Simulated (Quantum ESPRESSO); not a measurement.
# Core-hole calculation of the O K edge in TiO2 (Rutile, P4_2/mnm), part 3 of 4

What does one-electron theory with a core hole give for the O K edge of TiO2 (Rutile, P4_2/mnm)?

Quantum ESPRESSO 7.5; X-ray absorption near-edge structure, plane-wave PAW PBE, one-electron final states by a Lanczos continued fraction.

So far. Step 2 (The field without a hole): The mesh shows a gap of 1.90 eV, so the hole is first treated in a charged cell, without the excited electron. Step 3 (Spectrum without a core hole, O atom 3): Main maxima below 24 eV (height): 1.5 eV (1.71), 4.5 eV (2.12), 10.1 eV (0.94), 13.5 eV (1.70) and 16.2 eV (1.77). A K edge sees empty p states; the first features are O p mixed into the empty d states of the Ti neighbours, and the broad ones above probably into the cations' higher empty bands.

## 8. Spectrum with FCH, O atom 3

The Lanczos recursion gives the spectrum without computing empty bands; each polarisation needs a run of its own on the full k mesh. xe0 is set between filled and empty states, and states below it are cut. The file of filecore holds the core orbital, taken from the hole-free data set.

File xspectra.in:

```
&input_xspectra
   calculation='xanes_dipole', edge='K'
   prefix='x', outdir='tmp', xiabs=2, xe0=10.0217
   xonly_plot=.false., x_save_file='xanes.sav'
   xniter=3000, xcheck_conv=20, xerror=0.005
   xcoordcrys=.false., xepsilon(1)=1, xepsilon(2)=0, xepsilon(3)=0
/
&plot
   xnepoint=413, xemin=-10, xemax=45, terminator=.true., cut_occ_states=.true.
   xgamma=0.4
/
&pseudos
   filecore='../O.wfc'
/
&cut_occ
   cut_desmooth=0.1, cut_stepl=0.05, cut_stepu=0.05, cut_ierror=1e-5
/
5 5 5 0 0 0
```

xspectra_1.in, as its differences from xspectra.in of step 8:

```diff
@@ -5,3 +5,3 @@
    xniter=3000, xcheck_conv=20, xerror=0.005
-   xcoordcrys=.false., xepsilon(1)=1, xepsilon(2)=0, xepsilon(3)=0
+   xcoordcrys=.false., xepsilon(1)=0, xepsilon(2)=0, xepsilon(3)=1
 /
```

Launch:

```sh
> OMP_NUM_THREADS=1 mpirun --oversubscribe --bind-to none -np 8 xspectra.x -nk 8 -in xspectra.in > xspectra.out
```

The log of the run:

```text
     [... banner and references ...]
Reading input_file

     calculation: xanes_dipole

     xepsilon  [cartesian coordinates]:   1.000000   0.000000   0.000000

     xonly_plot: FALSE
        => complete calculation: Lanczos + spectrum plot

     filecore (core-wavefunction file): ../O.wfc

     main plot parameters:
        cut_occ_states: TRUE
        gamma_mode:  constant
        -> using xgamma [eV]:  0.40
        xemin [eV]: -10.00
        xemax [eV]:  45.00
        xnepoint:  413
        xe0 [eV]:  10.021700 (energy zero read in input file)

     WARNING: variable ef_r is obsolete

                      Reading SCF save directory: x.save

     tmp/x.save/

     Exchange-correlation= PBE
                           (   1   4   3   4   0   0   0)

     G-vector sticks info

                           Getting the Fermi energy

     From SCF save directory:
        ehomo [eV]:    9.1507 (highest occupied level)
        elumo [eV]:   10.8927 (lowest occupied level)
        ef    [eV]:    9.1507

     -> ef (in eV) will be written in x_save_file

                           Energy zero of the spectrum

     -> ef will NOT be used as energy zero of the spectrum
       (because xe0 read in input file)

     G-vector sticks info

     bravais-lattice index     =            0
     lattice parameter (alat)  =      10.3219  a.u.
     unit-cell volume          =     841.7406 (a.u.)^3
     number of atoms/cell      =           12
     number of atomic types    =            3
     number of electrons       =        96.00
     number of Kohn-Sham states=           52
     kinetic-energy cutoff     =      52.0000  Ry
     charge density cutoff     =     560.0000  Ry
     Exchange-correlation= PBE
                           (   1   4   3   4   0   0   0)

     celldm(1)=  10.321869  celldm(2)=   0.000000  celldm(3)=   0.000000
     celldm(4)=   0.000000  celldm(5)=   0.000000  celldm(6)=   0.000000

     crystal axes: (cart. coord. in units of alat)
               a(1) = (   0.840739   0.000000   0.541440 )
               a(2) = (   0.000000   0.840739   0.541440 )
               a(3) = (  -0.840739   0.000000   0.541440 )

     reciprocal axes: (cart. coord. in units 2 pi/alat)
               b(1) = (  0.594715 -0.594715  0.923463 )
               b(2) = (  0.000000  1.189429 -0.000000 )
               b(3) = ( -0.594715 -0.594715  0.923463 )

     PseudoPot. #1 for Ti:     Pseudo is Projector augmented-wave + core cor, Zval = 12.0

     ../pp/O.pbe-n-kjpaw-1sch.UPF
     Pseudo is Projector augmented-wave + core cor, Zval =  7.0
     Shape of augmentation charge: PSQ
     Using radial grid of 1095 points,  4 beta functions with:
                l(1) =   0
                l(2) =   0
                l(3) =   1
                l(4) =   1
     Q(r) pseudized with 0 coefficients

     ../pp/O.pbe-n-kjpaw.UPF
     Pseudo is Projector augmented-wave + core cor, Zval =  6.0
     Shape of augmentation charge: PSQ
     Using radial grid of 1095 points,  4 beta functions with:
                l(1) =   0
                l(2) =   0
                l(3) =   1
                l(4) =   1
     Q(r) pseudized with 0 coefficients

     atomic species   valence    mass     pseudopotential
     Ti               12.00     1.00000     Ti( 1.00)
     Oh                7.00     1.00000     O ( 1.00)
     O                 6.00     1.00000     O ( 1.00)

      4 Sym. Ops. (no inversion) found

   Cartesian axes

     site n.     atom                  positions (alat units)
         1        Ti     tau(   1) = (  -0.4203696   0.4203696   0.8121604  )
         2        Ti     tau(   2) = (   0.4203696   0.4203696   0.8121604  )
         3        Ti     tau(   3) = (   0.0000000   0.0000000   0.0000000  )
         4        Ti     tau(   4) = (   0.0000000   0.0000000   0.5414403  )
         5        Oh     tau(   5) = (  -0.1639778   0.1639778   0.8121604  )
         6        O      tau(   6) = (  -0.1639778   0.1639778   0.2707201  )
         7        O      tau(   7) = (  -0.2563918   0.5843474   0.5414403  )
[...]
9        O      tau(   9) = (   0.1639778   0.6767614   1.3536007  )
        10        O      tau(  10) = (   0.1639778   0.6767614   0.8121604  )
        11        O      tau(  11) = (  -0.5843474   0.2563918   0.5414403  )
        12        O      tau(  12) = (   0.2563918   0.2563918   0.5414403  )

     number of k points=   125

     Number of k-points >= 100: set verbosity='high' to print them.

     Dense  grid:   188287 G-vectors     FFT dimensions: (  80,  80,  80)

     Smooth grid:    42573 G-vectors     FFT dimensions: (  48,  48,  48)

     The potential is recalculated from file :
     tmp/x.save/charge-density

     Starting wfcs are   72 atomic wfcs
     Checking if some PAW data can be deallocated...

               Reading core wavefunction file for the absorbing atom

     ../O.wfc successfully read

                              Attributing the PAW radii
                     for the absorbing atom [units: Bohr radius]

        PAW proj 1: r_paw(l= 0)= 1.95  (1.5*r_cut)
        PAW proj 2: r_paw(l= 0)= 1.95  (1.5*r_cut)
        PAW proj 3: r_paw(l= 1)= 2.03  (1.5*r_cut)
        PAW proj 4: r_paw(l= 1)= 2.03  (1.5*r_cut)

        NB: The calculation will not necessary use all these r_paw values.
            - For a edge in the electric-dipole approximation,
              only the r_paw(l=1) values are used.
            - For a K edge in the electric-quadrupole approximation,
              only the r_paw(l=2) values are used.

            - For a L2 or L3 edge in the electric-quadrupole approximation,

              all projectors (s, p and d) are used.

     init_gipaw_1: projectors nearly linearly dependent:
     ntyp =  1, l/n1/n2 =  2 2 1  0.99156762

                          Starting XANES calculation
                     in the electric dipole approximation

     Method of calculation based on the Lanczos recursion algorithm
        - STEP 1: Construction of a kpoint-dependent Lanczos basis,
          in which the Hamiltonian is tridiagonal (each 'iter'
          corresponds to the calculation of one more Lanczos vector)
        - STEP 2: Calculation of the cross-section as a continued fraction
          averaged over the k-points.

     ... Begin STEP 1 ...

        Radial transition matrix element(s) used in the calculation of the
        initial vector of the Lanczos basis (|tilde{phi}_abs> normalized)
        | For PAW proj. (l=1) #1: radial matrix element =   0.158955460
        | For PAW proj. (l=1) #2: radial matrix element =   0.203554481

NB: the    16 k-point are not all listed below because npool=  8
        |-------------------------------------------------------------
        ! k-point #     1:  ( 0.0000,  0.0000,  0.0000),  0.0160,   1
        |-------------------------------------------------------------
 okvan= T
        |   Norm of the initial Lanczos vector: 0.10992428E+00
        |   Estimated error at iter     20:   1.00520712
        |   Estimated error at iter     40:   0.95497366
        |   Estimated error at iter     60:   0.76291178
        |   Estimated error at iter     80:   0.64511384
        |   Estimated error at iter    100:   0.34206333
[...]
!   => CONVERGED at iter    440 with error=  0.00471897
        |-------------------------------------------------------------
        ! k-point #     2:  (-0.1189, -0.1189,  0.1847),  0.0160,   1
        |-------------------------------------------------------------
 okvan= T
        |   Norm of the initial Lanczos vector: 0.10993269E+00
[...]
!   => CONVERGED at iter    560 with error=  0.00443247
        |-------------------------------------------------------------
     [... 13 further k-points ...]
        ! k-point #    16:  ( 0.0000,  0.7137,  0.0000),  0.0160,   1
        |-------------------------------------------------------------
 okvan= T
        |   Norm of the initial Lanczos vector: 0.10994427E+00
[...]
|   Estimated error at iter    420:   0.00805391
        |   Estimated error at iter    440:   0.01498241
        |   Estimated error at iter    460:   0.00762252
        !   => CONVERGED at iter    480 with error=  0.00459321

     Results of STEP 1 successfully written in x_save_file
     x_save_file name:
     ->  xanes.sav
     x_save_file version:  2

     ... End STEP 1 ...

     ... Begin STEP 2 ...

     The spectrum is calculated using the following parameters:
        xe0 [eV]:   10.0217
        the occupied states are elimintate from the spectrum
        xemin [eV]: -10.00
        xemax [eV]:  45.00
        xnepoint:  413
        constant broadening parameter [eV]:    0.400
        Core level energy [eV]:  -543.1
         (from electron binding energy of neutral atoms in X-ray data booklet)

     Cross-section successfully written in xanes.dat

     ... End STEP 2 ...

                                END JOB XSpectra
```

The job ended after 93 s (8 MPI ranks of Arm Neoverse V2, shared host; peak memory 0.19 GiB).

The O K spectrum, O atom 3, full core hole (charged cell) (energy from the lowest empty level; intensity scaled to a mean of 1 over the first 20 eV; the points at xe0, where the cut of filled states can leave a spike, are interpolated; polarised curves are means over the symmetry-equivalent atoms):

```csv
E (eV),isotropic,ε ⊥ c,ε ∥ c
-2.0,0.07,0.07,0.06
-1.5,0.09,0.10,0.08
-1.0,0.15,0.16,0.12
-0.5,0.23,0.25,0.19
0.0,0.51,0.58,0.39
0.5,1.16,1.34,0.79
1.0,1.46,1.58,1.23
1.5,1.10,1.24,0.83
2.0,0.72,0.78,0.59
2.5,0.67,0.63,0.75
3.0,1.22,0.98,1.70
3.5,1.90,1.63,2.44
4.0,1.84,1.57,2.38
4.5,1.37,1.31,1.50
5.0,0.74,0.74,0.73
5.5,0.40,0.41,0.39
6.0,0.25,0.24,0.25
6.5,0.21,0.20,0.22
7.0,0.23,0.22,0.23
7.5,0.31,0.30,0.32
8.0,0.40,0.40,0.40
8.5,0.58,0.58,0.58
9.0,0.84,0.87,0.79
9.5,1.13,1.13,1.13
10.0,1.36,1.30,1.50
10.5,1.25,1.08,1.59
11.0,1.23,1.07,1.54
11.5,1.18,1.05,1.45
12.0,1.43,1.32,1.67
12.5,1.60,1.50,1.82
13.0,1.83,1.72,2.05
13.5,1.82,1.74,1.97
14.0,1.59,1.62,1.52
14.5,1.33,1.43,1.13
15.0,1.29,1.42,1.02
15.5,1.52,1.71,1.13
16.0,1.44,1.66,1.00
16.5,1.00,1.11,0.78
17.0,0.75,0.80,0.64
17.5,0.64,0.71,0.50
18.0,0.50,0.56,0.39
18.5,0.45,0.49,0.38
19.0,0.38,0.40,0.33
19.5,0.39,0.41,0.36
20.0,0.44,0.43,0.46
20.5,0.49,0.40,0.67
21.0,0.59,0.48,0.82
21.5,0.64,0.53,0.88
22.0,0.62,0.58,0.72
22.5,0.65,0.68,0.58
23.0,0.81,0.94,0.55
23.5,0.99,1.19,0.61
24.0,0.91,1.11,0.52
24.5,0.86,0.98,0.61
25.0,0.74,0.80,0.63
25.5,0.65,0.66,0.62
26.0,0.70,0.76,0.56
26.5,0.81,0.95,0.53
27.0,0.67,0.73,0.56
27.5,0.54,0.53,0.55
28.0,0.46,0.44,0.50
28.5,0.45,0.39,0.57
29.0,0.47,0.39,0.63
29.5,0.52,0.44,0.70
30.0,0.66,0.55,0.87
30.5,0.68,0.56,0.93
31.0,0.72,0.60,0.97
31.5,0.71,0.57,0.97
32.0,0.58,0.52,0.70
```

Main maxima below 24 eV (height): 0.9 eV (1.47), 3.7 eV (1.96), 10.0 eV (1.38), 10.8 eV (1.28), 13.2 eV (1.85) and 15.7 eV (1.56). A K edge sees empty p states; the first features are O p mixed into the empty d states of the Ti neighbours, and the broad ones above probably into the cations' higher empty bands. Ti is d⁰ and octahedral here, so the pair, 2.8 eV apart, is its t₂g and e_g bands.

The hole costs E(hole) − E(ground) = 526.80 eV, and the lowest empty level of the hole cell lies at 10.89 eV, which puts the zero at 537.70 eV. One term is added: -8.91 eV, since the hole is spin-paired here and a spin-polarised one costs that much less in the free atom (computed apart). The photon energy is then 528.79 eV. The functional and the charged cell's background leave an error of a few eV in such absolute values.

## 9. Another broadening

The final state's lifetime shortens with energy, so measured features broaden above the edge; the saved Lanczos coefficients are redrawn with a width that grows.

File xspectra_plot.in:

```
&input_xspectra
   calculation='xanes_dipole', edge='K'
   prefix='x', outdir='tmp', xiabs=2, xe0=10.0217
   xonly_plot=.true., x_save_file='xanes.sav'
   xniter=3000, xcheck_conv=20, xerror=0.005
   xcoordcrys=.false., xepsilon(1)=1, xepsilon(2)=0, xepsilon(3)=0
/
&plot
   xnepoint=413, xemin=-10, xemax=45, terminator=.true., cut_occ_states=.true.
   gamma_mode='variable', gamma_energy(1)=4, gamma_energy(2)=25, gamma_value(1)=0.3, gamma_value(2)=2.5
/
&pseudos
   filecore='../O.wfc'
/
&cut_occ
   cut_desmooth=0.1, cut_stepl=0.05, cut_stepu=0.05, cut_ierror=1e-5
/
5 5 5 0 0 0
```

Launch:

```sh
> OMP_NUM_THREADS=1 xspectra.x -in xspectra_plot.in > xspectra_plot.out
```

The log of the run:

```text
     [... banner and references ...]
Reading input_file
     -------------------------------------------------------------------------

     calculation: xanes_dipole

     xonly_plot: TRUE
        => only the spectrum plot

     main plot parameters:
        cut_occ_states: TRUE
        gamma_mode:  variable
        -> first, constant up to point ( 4.00, 0.30) [eV]
        -> then, linear up to point (25.00, 2.50) [eV]
        -> finally, constant up to xemax
        xemin [eV]: -10.00
        xemax [eV]:  45.00
        xnepoint:  413
[...]
xemin [eV]: -10.00
        xemax [eV]:  45.00
        xnepoint:  413
        energy-dependent broadening parameter:
         -> first, constant up to point ( 4.00, 0.30) [eV]
         -> then, linear up to point (25.00, 2.50) [eV]
         -> finally, constant up to xemax
        Core level energy [eV]:  -543.1
         (from electron binding energy of neutral atoms in X-ray data booklet)

     Cross-section successfully written in xanes.dat

     -------------------------------------------------------------------------
                                END JOB XSpectra
     -------------------------------------------------------------------------
[key lines of the parts left out:]
Fermi level [eV]:   9.1507
```

Elapsed: 4.1 s, on 1 MPI rank; peak memory 0.05 GiB.

With a Lorentzian half width 0.3 eV up to 4 eV, rising linearly to 2.5 eV at 25 eV (counted from xe0, 0.9 eV below the zero used here), the maxima are 0.9 eV (1.65), 3.5 eV (2.08), 13.2 eV (1.43) and 23.8 eV (0.73).

## 10. Cell without a hole, the energy reference

The cell and mesh change for the next run, so it gets a reference energy of its own.

File scf.in:

```
&control
   calculation='scf', prefix='x', pseudo_dir='../pp', outdir='tmp', tprnfor=.true.
/
&system
   ibrav=0, nat=6, ntyp=2, nbnd=28
   ecutwfc=52, ecutrho=560
   occupations='fixed'
/
&electrons
   conv_thr=6.0e-08, electron_maxstep=120
   mixing_beta=0.5
/
ATOMIC_SPECIES
Ti 1.0 Ti.pbe-spn-kjpaw.UPF
O 1.0 O.pbe-n-kjpaw.UPF
CELL_PARAMETERS angstrom
  0.00000000 0.00000000 2.95740000
  4.59220000 0.00000000 0.00000000
  0.00000000 4.59220000 0.00000000
ATOMIC_POSITIONS crystal
Ti   0.50000000 0.50000000 0.50000000
Ti   0.00000000 0.00000000 0.00000000
O    0.50000000 0.80496000 0.19504000
O    0.00000000 0.69504000 0.69504000
O    0.50000000 0.19504000 0.80496000
O    0.00000000 0.30496000 0.30496000
K_POINTS automatic
6 4 4 0 0 0
```

Launch:

```sh
> OMP_NUM_THREADS=1 mpirun --oversubscribe --bind-to none -np 8 pw.x -nk 8 -in scf.in > scf.out
```

The log of the run:

```text
     [... banner and references ...]
[banner, memory and clock lines left out]
using ibrav=0 with symmetry is DISCOURAGED, use correct ibrav instead

     G-vector sticks info

     bravais-lattice index     =            0
     lattice parameter (alat)  =       5.5887  a.u.
     unit-cell volume          =     420.8703 (a.u.)^3
     number of atoms/cell      =            6
     number of atomic types    =            2
     number of electrons       =        48.00
[...]
atom    1 type  1   force =     0.00000000    0.00000000    0.00000000
     atom    2 type  1   force =     0.00000000    0.00000000    0.00000000
     atom    3 type  2   force =    -0.00361179    0.00361179    0.00000000
     atom    4 type  2   force =     0.00361179    0.00361179    0.00000000
     atom    5 type  2   force =     0.00361179   -0.00361179    0.00000000
     atom    6 type  2   force =    -0.00361179   -0.00361179    0.00000000

     Total force =     0.010216     Total SCF correction =     0.000084

     XML data file, charge density, pseudopotentials, collected wavefunctions
[key lines of the parts left out:]
!    total energy              =    -534.80299396 Ry
convergence has been achieved in  15 iterations
```

Wall time 10 s (8 MPI ranks); peak memory 0.13 GiB.

## 11. Cell with FCH, O atom 3

A smaller cell brings the holes closer; here they are 3.0 Å apart.

Changed against the first core-hole run: supercell atoms from 12 to 6.

Changes to scf.in since step 10:

```diff
@@ -4,5 +4,6 @@
 &system
-   ibrav=0, nat=6, ntyp=2, nbnd=28
+   ibrav=0, nat=6, ntyp=3, nbnd=28
    ecutwfc=52, ecutrho=560
    occupations='fixed'
+   tot_charge=1
 /
@@ -14,2 +15,3 @@
 Ti 1.0 Ti.pbe-spn-kjpaw.UPF
+Oh 1.0 O.pbe-n-kjpaw-1sch.UPF
 O 1.0 O.pbe-n-kjpaw.UPF
@@ -22,3 +24,3 @@
 Ti   0.00000000 0.00000000 0.00000000
-O    0.50000000 0.80496000 0.19504000
+Oh   0.50000000 0.80496000 0.19504000
 O    0.00000000 0.69504000 0.69504000
```

The log of the run:

```text
     [... banner and references ...]
[banner, memory and clock lines left out]
using ibrav=0 with symmetry is DISCOURAGED, use correct ibrav instead

     G-vector sticks info

     bravais-lattice index     =            0
     lattice parameter (alat)  =       5.5887  a.u.
     unit-cell volume          =     420.8703 (a.u.)^3
     number of atoms/cell      =            6
     number of atomic types    =            3
     number of electrons       =        48.00
[...]
atom    1 type  1   force =    -0.06880313    0.06880313    0.00000000
     atom    2 type  1   force =     0.11618446   -0.11618446    0.00000000
     atom    3 type  2   force =    -0.01925075    0.01925075    0.00000000
     atom    4 type  3   force =     0.01894986    0.01269708    0.00000000
     atom    5 type  3   force =    -0.03438335    0.03438335    0.00000000
     atom    6 type  3   force =    -0.01269708   -0.01894986    0.00000000

     Total force =     0.201523     Total SCF correction =     0.000086

     XML data file, charge density, pseudopotentials, collected wavefunctions
[key lines of the parts left out:]
!    total energy              =    -545.80593180 Ry
convergence has been achieved in  22 iterations
```

It took 15 s on 8 MPI ranks; peak memory 0.13 GiB; 2 min of CPU time.

## 12. Spectrum with FCH, O atom 3

Changed against the first core-hole run: supercell atoms from 12 to 6.

Changes to xspectra.in since step 8:

```diff
@@ -2,3 +2,3 @@
    calculation='xanes_dipole', edge='K'
-   prefix='x', outdir='tmp', xiabs=2, xe0=10.0217
+   prefix='x', outdir='tmp', xiabs=2, xe0=9.8991
    xonly_plot=.false., x_save_file='xanes.sav'
@@ -17,2 +17,2 @@
 /
-5 5 5 0 0 0
+8 5 5 0 0 0
```

Launch:

```sh
> OMP_NUM_THREADS=1 mpirun --oversubscribe --bind-to none -np 8 xspectra.x -nk 8 -in xspectra.in > xspectra.out
```

The log of the run:

```text
     [... banner and references ...]
Reading input_file

     calculation: xanes_dipole

     xepsilon  [cartesian coordinates]:   1.000000   0.000000   0.000000

     xonly_plot: FALSE
        => complete calculation: Lanczos + spectrum plot

     filecore (core-wavefunction file): ../O.wfc

     main plot parameters:
        cut_occ_states: TRUE
        gamma_mode:  constant
        -> using xgamma [eV]:  0.40
        xemin [eV]: -10.00
        xemax [eV]:  45.00
        xnepoint:  413
        xe0 [eV]:   9.899100 (energy zero read in input file)

[...]
Results of STEP 1 successfully written in x_save_file
     x_save_file name:
     ->  xanes.sav
     x_save_file version:  2

     ... End STEP 1 ...

     ... Begin STEP 2 ...

     The spectrum is calculated using the following parameters:
        xe0 [eV]:    9.8991
        the occupied states are elimintate from the spectrum
        xemin [eV]: -10.00
        xemax [eV]:  45.00
        xnepoint:  413
        constant broadening parameter [eV]:    0.400
        Core level energy [eV]:  -543.1
         (from electron binding energy of neutral atoms in X-ray data booklet)

     Cross-section successfully written in xanes.dat

     ... End STEP 2 ...

                                END JOB XSpectra
```

Wall time 31 s (8 MPI ranks); peak memory 0.12 GiB; 4.1 min of CPU time.

These settings depart from the first run's and aren't meant as converged.

The scaled spectrum changes by 12 % r.m.s. Another feature, at 14.0 eV (1.99), becomes the highest below 16 eV; the one at 3.7 eV (1.96) is now at 3.7 eV (1.74).

```csv
E (eV),first run,this run
-2.0,0.07,0.07
-0.5,0.23,0.24
1.0,1.46,1.38
2.5,0.67,0.77
4.0,1.84,1.65
5.5,0.40,0.53
7.0,0.23,0.22
8.5,0.58,0.50
10.0,1.36,1.17
11.5,1.18,1.14
13.0,1.83,1.62
14.5,1.33,1.67
16.0,1.44,1.44
17.5,0.64,0.66
19.0,0.38,0.42
20.5,0.49,0.53
22.0,0.62,0.71
23.5,0.99,1.05
25.0,0.74,0.76
26.5,0.81,0.79
28.0,0.46,0.49
29.5,0.52,0.49
31.0,0.72,0.76
```

(Continued in part 4 of 4.)

[Banner, clock and machine lines of the logs are left out without a mark of their own.]

[Logs are printed without paths, hosts, clocks, repeated set-up lines and the standing remarks that a program may print on its own settings, such as how far it seeks lower states.]

[Hosts, paths, dates, database ids (printed as entryN), source tags and the programs' standing remarks are cut or masked in the printed files.]

[Lists of maxima count a maximum above −3 eV only where it reaches 4 % of the highest in the window and stands out from its surroundings by 2 % of it (1.5 % where it reaches 55 %); shoulders and weaker maxima are passed over, and of the rest the first, up to two pre-edge ones and the few strongest are named.]
